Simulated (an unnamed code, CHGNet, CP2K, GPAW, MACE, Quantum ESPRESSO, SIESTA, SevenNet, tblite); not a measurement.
# Running random packing of Ge16S84 (at. %) (83 atoms) with GPAW, part 2 of 2

How do the settings of GPAW change the result for random packing of Ge16S84 (at. %) (83 atoms)? A plane-wave run serves as the yardstick.

Program: GPAW 26.7.0; the method stands at each step. Banners, paths, timers and routine set-up lines are dropped from the logs unmarked, and long logs keep their key lines alone; longer cuts are marked.

So far. Step 3 (PBE, LCAO szp(dzp), h 0.2 Å): Against the first run (16 %), the force difference from the reference is 36 %, with 747 basis functions against 1079: the smaller basis costs accuracy. Step 4 (PBE, LCAO dzp, h 0.2 Å, other mixer settings): Against the first run (16 %), the force difference from the reference is 16 % (44 SCF steps against 29): another solver or mixer reaches the same state.

## (5) PBE, LCAO dzp, h 0.28 Å

Method: Kohn-Sham DFT, PBE, PAW, atomic orbitals (dzp).

Contents of run.py:

```python
import numpy as np
from ase.io import read
from gpaw import GPAW, FermiDirac

atoms = read("structure.xyz")
atoms.calc = GPAW(
    mode="lcao",
    basis="dzp",
    h=0.28,
    xc="PBE",
    kpts={"size": (1, 1, 1), "gamma": True},
    occupations=FermiDirac(0.05),
    maxiter=200,
    symmetry={"point_group": False},
    txt="gpaw.txt",
)
energy = atoms.get_potential_energy(force_consistent=True)
forces = atoms.get_forces()
print(f"energy {energy:.6f} eV")
print("forces (eV/A)")
for i, (a, f) in enumerate(zip(atoms, forces)):
    print(f"{i:4d} {a.symbol:2s} {f[0]:10.5f} {f[1]:10.5f} {f[2]:10.5f}")
print(f"Fermi level {atoms.calc.get_fermi_level():.4f} eV")
for k in range(len(atoms.calc.get_ibz_k_points())):
    for s in range(atoms.calc.get_number_of_spins()):
        e = atoms.calc.get_eigenvalues(kpt=k, spin=s)
        n = np.searchsorted(e, atoms.calc.get_fermi_level())
        print(f"k {k} spin {s} levels about the Fermi level:", np.round(e[max(n - 6, 0):n], 4).tolist(), "|", np.round(e[n:n + 6], 4).tolist())
```

Contents of structure.xyz:

```xyz
83
Lattice="12.94450 0.00000 0.00000 0.00000 12.94450 0.00000 0.00000 0.00000 12.94450" Properties=species:S:1:pos:R:3 pbc="T T T"
[... 83 atom lines left out: the same atoms as in the first run ...]
```

The run is started by

```
> OMP_NUM_THREADS=1 python run.py > output.txt
```

Log:

```text
energy -239.451727 eV
forces (eV/A)
   0 Ge    1.10644    0.37359   -0.80932
   1 Ge   -0.24365    0.08012    0.24607
   2 Ge   -0.25190   -0.24958    0.63160
   3 Ge    0.30425    0.73069   -0.76116
   4 Ge    0.67272    0.51363   -0.89020
   5 Ge    0.13087   -0.30903   -1.30453
   6 Ge    0.10619   -0.84107   -0.54736
   7 Ge    0.12819   -0.83737    0.21180
   8 Ge   -1.01067   -0.28363   -0.43139
   9 Ge   -0.10407   -0.15183    0.14484
  10 Ge   -0.06711    0.61207   -0.59398
  11 Ge   -0.91431   -0.20203   -0.18482
  12 Ge    0.40962   -0.47492    0.26204
  13 S     1.55096    0.05968   -1.80092
  14 S     0.40272   -1.20672   -1.48314
  15 S     0.52363    1.07990    0.92031
  16 S     0.94040   -0.70999    0.02794
  17 S    -1.14788   -0.67291    0.88513
  18 S    -1.10769   -0.34124   -1.43534
  19 S    -0.38990    0.38424   -1.10275
  20 S     1.26972   -0.34562    0.16459
  21 S     0.72540    0.87336    0.91310
  22 S     1.20910    0.69815    0.76234
  23 S    -1.06911   -0.30920    0.15331
[...]
75 S    -1.27787    0.98575    0.22163
  76 S     0.65023    0.09081    0.33160
  77 S    -0.59811   -0.77752   -0.26883
  78 S     2.13509   -0.44336    0.54760
  79 S    -1.02605    0.40114    0.08340
  80 S    -0.25718    0.61526    1.45273
  81 S     0.53573   -0.62785   -0.94118
  82 S    -2.10601    0.85359   -1.66216
Fermi level 2.9024 eV
k 0 spin 0 levels about the Fermi level: [2.7658, 2.8159, 2.8265, 2.8316, 2.8558, 2.8724] | [2.9064, 2.9597, 2.9725, 2.9963, 3.0012, 3.0223]
```

gpaw.txt:

```text
Input parameters:
  mode=LCAO(),
  basis={'default': 'dzp'},
  h=0.28,
  kpts=MonkhorstPack(size=(1, 1, 1), gamma=True),
  maxiter=200,
  occupations=Occupations(name='fermi-dirac', width=0.05, fixmagmom=False),
  symmetry=Symmetry(point_group=False),
  xc=XC(name='PBE')
Unit cell  # Å
| periodic |         x |         y |         z |   lengths |    angles |
[... lines left out ...]
  Fermi-Dirac:
[... lines left out ...]
convergence criteria:
- Maximum [total energy] change in last 3 cyles: 0.0005 eV / valence electron
[... lines left out ...]
Converged in 29 steps
[... lines left out ...]
  Free energy:    -239.451727
  Extrapolated:   -239.113314
dipole moment: (-23.147902, -77.829380, 61.324971)  # |e|*Ang
Fermi level: 2.902
Eigenvalues  # (at kpt = [0.000, 0.000, 0.000])
| band index |      eig [eV] | occ [0-2] |
|------------|---------------|-----------|
|          0 |       -12.611 |     2.000 |
|        ... |               |           |
|        228 |         2.721 |     1.949 |
|        229 |         2.762 |     1.886 |
[...]
|        243 |         3.082 |     0.053 |
|        ... |               |           |
|        287 |         4.669 |     0.000 |
Gap: 0.034 eV
Transition (v -> c):
  (s=0, k=0, n=235, [0.00, 0.00, 0.00]) -> (s=0, k=0, n=236, [0.00, 0.00, 0.00])
No difference between direct/indirect transitions
```

Compared with the plane-wave run:

| Quantity | Value |
| --- | --- |
| r.m.s. force component | 0.7483 eV/Å |
| r.m.s. difference of force components | 125.4 meV/Å |
| longest difference of force vectors | 404.8 meV/Å |
| force difference over r.m.s. force | 15.52 % |
| slope of forces against the reference's | 0.9164 |
| correlation of force components | 0.99 |
| energy less the same-level run's | 194.5 meV/atom |
| r.m.s. force difference from the same-level run | 50.13 meV/Å |

This is a coarse setting, run to see what it loses.

Against the first run (16 %), the force difference from the reference is 16 %.

## (6) Side by side

Differences are against the plane-wave reference, forces as r.m.s. over components; share is that over the reference's r.m.s. force, slope the least-squares factor from reference forces to these. Total energies of different programs have different zeros and aren't compared.

```
                                              run  Δ force, r.m.s. (meV/Å)  share (%)  slope  cores
                                        reference                        -          -      -      4
                      GPAW PBE, LCAO dzp, h 0.2 Å                      126       15.6  0.916      1
        GPAW PBE, LCAO szp(dzp), h 0.2 Å (coarse)                      292       36.2  0.814      1
GPAW PBE, LCAO dzp, h 0.2 Å, other mixer settings                      126       15.6  0.916      1
            GPAW PBE, LCAO dzp, h 0.28 Å (coarse)                      125       15.5  0.916      1
```

Rows marked coarse were listed beforehand as settings not expected to be converged; some can still land near the reference.

Within one program, basis, potentials and functional, energies share a zero. Each run against its twin at the usual cutoff or grid and solver:

```
                                              run               twin  Δ energy (meV/atom)  Δ force, r.m.s. (meV/Å)
GPAW PBE, LCAO dzp, h 0.2 Å, other mixer settings  LCAO dzp, h 0.2 Å               2.0e-4                     2.89
                     GPAW PBE, LCAO dzp, h 0.28 Å  LCAO dzp, h 0.2 Å                  195                     50.1
```

A second geometry, displaced anew (every atom was moved at random, 0.06 Å r.m.s. a Cartesian component), gives an energy difference that all programs can be tested on. The reference puts it at 6.194 meV/atom.

```
                                              run  energy less the first geometry's (meV/atom)  error (meV/atom)  force share at the second geometry (%)
                      GPAW PBE, LCAO dzp, h 0.2 Å                                        6.590             0.396                                    16.4
GPAW PBE, LCAO dzp, h 0.2 Å, other mixer settings                                        6.590             0.396                                    16.1
                     GPAW PBE, LCAO dzp, h 0.28 Å                                        6.747             0.553                                    16.2
```

## (7) Summary of results

* nearest in forces: a tie at 16 % of 3 runs: GPAW PBE, LCAO dzp, h 0.2 Å; GPAW PBE, LCAO dzp, h 0.2 Å, other mixer settings; GPAW PBE, LCAO dzp, h 0.28 Å (coarse)

**Reading.** The PBE runs in local orbitals, coarse settings apart, differ by 16 % in each run; basis, grid and potentials can all enter. Runs with settings chosen to be coarse differ by 16 % (GPAW PBE, LCAO dzp, h 0.28 Å) to 36 % (GPAW PBE, LCAO szp(dzp), h 0.2 Å), their programs' other errors included. The energy difference between the two geometries, 6.19 meV/atom in the reference, is met best by GPAW PBE, LCAO dzp, h 0.2 Å (+0.396) and GPAW PBE, LCAO dzp, h 0.2 Å, other mixer settings (+0.396) and worst by GPAW PBE, LCAO dzp, h 0.28 Å (coarse) (+0.553). The potentials hold different valence shells: 602 electrons in the reference, 472 in GPAW; this bears on differences. GPAW's setups keep the filled d shell of Ge in the core. The reference's pressure of -6.8 GPa belongs to a cell and atoms that aren't relaxed at this level. The electronic-structure runs sample only Γ, in a cell whose shortest periodic width is 13 Å, which is coarse for a cell with partly filled levels.

[Also dropped from logs without a mark: logging warnings of Python, and SIESTA's first energy breakdown and zero terms.]

[Logs are printed without paths, hosts, clocks, repeated set-up lines and the standing remarks that a program may print on its own settings, such as how far it seeks lower states.]

[Hosts, paths, dates, database ids (printed as entryN), source tags and the programs' standing remarks are cut or masked in the printed files.]

[This study's Quantum ESPRESSO runs used version 7.5.]
